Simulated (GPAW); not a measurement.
Entries from a set of simulations; values are calculated unless marked as measured.

```xyz
17
Lattice="9.000 0.000 0.000 0.000 9.000 0.000 0.000 0.000 40.200" Properties=species:S:1:pos:R:3 subject="Ballistic transport through a Pd chain with a Ti atom bridging one bond, from relaxation to T(E)" method="GPAW LCAO, PAW setups; Landauer transmission from Green's functions with principal layers (ASE), zero bias (and 2 further levels or steps)" program="GPAW 26.7.0" settings_of_one_run="DZP basis, PBE, grid spacing 0.2 Å, smearing width 0.1 eV, energies (-2, 2, 0.025) eV, broadening 0.0001 eV, 1×1×2 SCF mesh, 9 k-points along the leads, period 12.5 Å, temperature 300 K, bias (0.1, 0.2, 0.5, 1, 1.5, 2) V" cost="7 runs, 74 min in all on 1 thread of Arm Neoverse V1, shared host (the runs of this entry)" notes="The leads kept an estimated spacing and the cell its length, so the junction may be under some tension or compression. The geometry comes from the orbital basis, which tends to overbind, and kept the symmetry of the start, so a structure of lower symmetry may lie lower. The run had no spin polarisation, so a magnetic state, which chains and small molecules with open shells often have, wasn’t tested. The currents use the zero-bias T(E) throughout, which holds only while the bias is small against the distance to the nearest feature." conductance="1.16 G₀" transmission_at_the_fermi_level_mean_of_the_spins="1.18" open_channels_of_the_lead_there="4"
Pd    4.500    4.500    1.250
Pd    4.500    4.500    3.750
Pd    4.500    4.500    6.250
Pd    4.500    4.500    8.750
Pd    4.500    4.500   11.250
Pd    4.500    4.500   13.750
Pd    4.500    4.500   16.250
Pd    4.549    4.500   18.709
Ti    6.279    4.500   20.100
Pd    4.549    4.500   21.491
Pd    4.500    4.500   23.950
Pd    4.500    4.500   26.450
Pd    4.500    4.500   28.950
Pd    4.500    4.500   31.450
Pd    4.500    4.500   33.950
Pd    4.500    4.500   36.450
Pd    4.500    4.500   38.950
```

[Logs are printed without paths, hosts, clocks, repeated set-up lines and the standing remarks that a program may print on its own settings, such as how far it seeks lower states.]

[Hosts, paths, dates, database ids (printed as entryN), source tags and the programs' standing remarks are cut or masked in the printed files.]
